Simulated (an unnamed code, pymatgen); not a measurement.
# SbMo2N: diffraction from a script

Aim: the powder lines of SbMo2N, from the structure by a short script. A made-up structure: cell and coordinates come from a PBE relaxation of a made-up starting structure.

Library: pymatgen 2026.9.24; kinematic powder X-ray diffraction, neutral independent atoms without anomalous dispersion, Lorentz-polarisation factor of an unpolarised beam without monochromator. For the neutron runs: kinematic powder neutron diffraction, constant wavelength, bound coherent scattering lengths of natural elements, Lorentz factor 1/(sin² θ cos θ), nuclear scattering alone.

## Run 1: Co Kα1 X-rays, λ = 1.78896 Å

Contents of sample.cif:

```cif
data_sample
_cell_length_a 3.33560
_cell_length_b 3.33560
_cell_length_c 12.49698
_cell_angle_alpha 90.0000
_cell_angle_beta 90.0000
_cell_angle_gamma 120.0000
_space_group_name_H-M_alt 'P6_3/mmc'
_space_group_IT_number 194
loop_
_space_group_symop_operation_xyz
  'x,y,z'
  '-x,-y,-z'
  'x-y,x,z+1/2'
  '-x+y,-x,-z+1/2'
  '-y,x-y,z'
  'y,-x+y,-z'
  '-x,-y,z+1/2'
  'x,y,-z+1/2'
  '-x+y,-x,z'
  'x-y,x,-z'
  'y,-x+y,z+1/2'
  '-y,x-y,-z+1/2'
  '-y,-x,-z+1/2'
  'y,x,z+1/2'
  '-x,-x+y,-z'
  'x,x-y,z'
  '-x+y,y,-z+1/2'
  'x-y,-y,z+1/2'
  'y,x,-z'
  '-y,-x,z'
  'x,x-y,-z+1/2'
  '-x,-x+y,z+1/2'
  'x-y,-y,-z'
  '-x+y,y,z'
loop_
_atom_site_label
_atom_site_type_symbol
_atom_site_fract_x
_atom_site_fract_y
_atom_site_fract_z
_atom_site_occupancy
  Sb1 Sb 0.666667 0.333333 0.250000 1
  Mo1 Mo 0.333333 0.666667 0.07605 1
  N1 N 0.000000 0.000000 0.500000 1
```

run.py:

```python
from pymatgen.analysis.diffraction.xrd import XRDCalculator
from pymatgen.core import Structure

s = Structure.from_file("sample.cif")
print(s.composition.formula, "|", len(s), "sites | density %.3f g/cm^3" % s.density)
calc = XRDCalculator(wavelength="CoKa1", debye_waller_factors={"Sb": 1.23, "Mo": 1.02, "N": 1.95})
pat = calc.get_pattern(s, two_theta_range=(10, 90))
print("2theta      d       I   hkl x multiplicity")
for tt, d, i, hkls in zip(pat.x, pat.d_hkls, pat.y, pat.hkls):
    if i >= 1:
        print("%7.3f %7.4f %7.2f  " % (tt, d, i) + " ".join("(" + " ".join(map(str, h["hkl"])) + ")x%d" % h["multiplicity"] for h in hkls))
```

```console
$ python run.py
```

```text
Sb2 Mo4 N2 | 8 sites | density 9.037 g/cm^3
2theta      d       I   hkl x multiplicity
 33.273  3.1242    2.41  (0 0 0 4)x2
 36.076  2.8887   25.69  (1 0 -1 0)x6
 37.061  2.8145    1.51  (1 0 -1 1)x12
 44.273  2.3738  100.00  (1 0 -1 3)x12
 50.866  2.0828   12.83  (0 0 0 6)x2
 63.936  1.6895   11.17  (1 0 -1 6)x12
 64.867  1.6678   20.89  (2 -1 -1 0)x6
 72.171  1.5187    1.34  (1 0 -1 7)x12
 76.529  1.4444    2.57  (2 0 -2 0)x6
 81.909  1.3647   14.13  (2 0 -2 3)x12
 86.798  1.3019   14.83  (2 -1 -1 6)x12
```

It took 1.5 s on 4 threads of Intel(R) Xeon(R) Platinum 8375C CPU @ 2.90GHz (Ice Lake) (shared host), peak memory 0.16 GiB.

11 lines are printed; the strongest is 103 at 44.27° (d = 2.374 Å).

## Run 2: neutrons of λ = 2.41 Å

Contents of run.py:

```python
from pymatgen.analysis.diffraction.neutron import NDCalculator
from pymatgen.core import Structure

s = Structure.from_file("sample.cif")
print(s.composition.formula, "|", len(s), "sites | density %.3f g/cm^3" % s.density)
calc = NDCalculator(wavelength=2.41)
pat = calc.get_pattern(s, two_theta_range=(5, 120))
from math import pi
print("  2theta        Q        d        I  hkl")
for tt, d, i, hkls in zip(pat.x, pat.d_hkls, pat.y, pat.hkls):
    if i >= 2:
        print(f"{tt:8.3f} {2 * pi / d:8.4f} {d:8.4f} {i:8.2f}  " + " ".join("(" + " ".join(map(str, h["hkl"])) + ")x%d" % h["multiplicity"] for h in hkls))
```

```console
$ python run.py
```

```text
Sb2 Mo4 N2 | 8 sites | density 9.037 g/cm^3
  2theta        Q        d        I  hkl
  22.238   1.0056   6.2485    50.54  (0 0 0 2)x2
  45.374   2.0111   3.1242    11.01  (0 0 0 4)x2
  54.718   2.3963   2.6221    30.30  (1 0 -1 2)x12
  61.012   2.6469   2.3738   100.00  (1 0 -1 3)x12
  69.239   2.9624   2.1210    24.33  (1 0 -1 4)x12
  70.696   3.0167   2.0828     4.24  (0 0 0 6)x2
  79.216   3.3242   1.8901     2.59  (1 0 -1 5)x12
  90.999   3.7190   1.6895    80.70  (1 0 -1 6)x12
  92.524   3.7673   1.6678    92.60  (2 -1 -1 0)x6
  96.801   3.8992   1.6114    29.81  (2 -1 -1 2)x12
 109.972   4.2705   1.4713    23.55  (2 -1 -1 4)x12
 117.803   4.4649   1.4073    15.01  (2 0 -2 2)x12
```

Run time: 1.4 s on 4 threads of Intel(R) Xeon(R) Platinum 8375C CPU @ 2.90GHz (Ice Lake) (shared host), peak memory 0.16 GiB.

12 lines are printed; the strongest is 103 at 61.01° (d = 2.374 Å).

**Reading.** The cell of run 1 is hexagonal, P6_3/mmc. In the true structure no condition holds for general hkl: the lattice is primitive. Further conditions: hhl: l=2n (conditions on zones mark glide planes, those on rows screw axes). Absences alone leave P31c, P-31c, P6_3mc, P-62c and P6_3/mmc; intensities must choose among them. pymatgen writes hexagonal indices with four numbers and prints one member of each family of equal d, which need not be the member that the centring allows; its multiplicities count absent members too.

[Logs are printed without paths, hosts, clocks, repeated set-up lines and the standing remarks that a program may print on its own settings, such as how far it seeks lower states.]

[A formula made up here can match a known compound.]
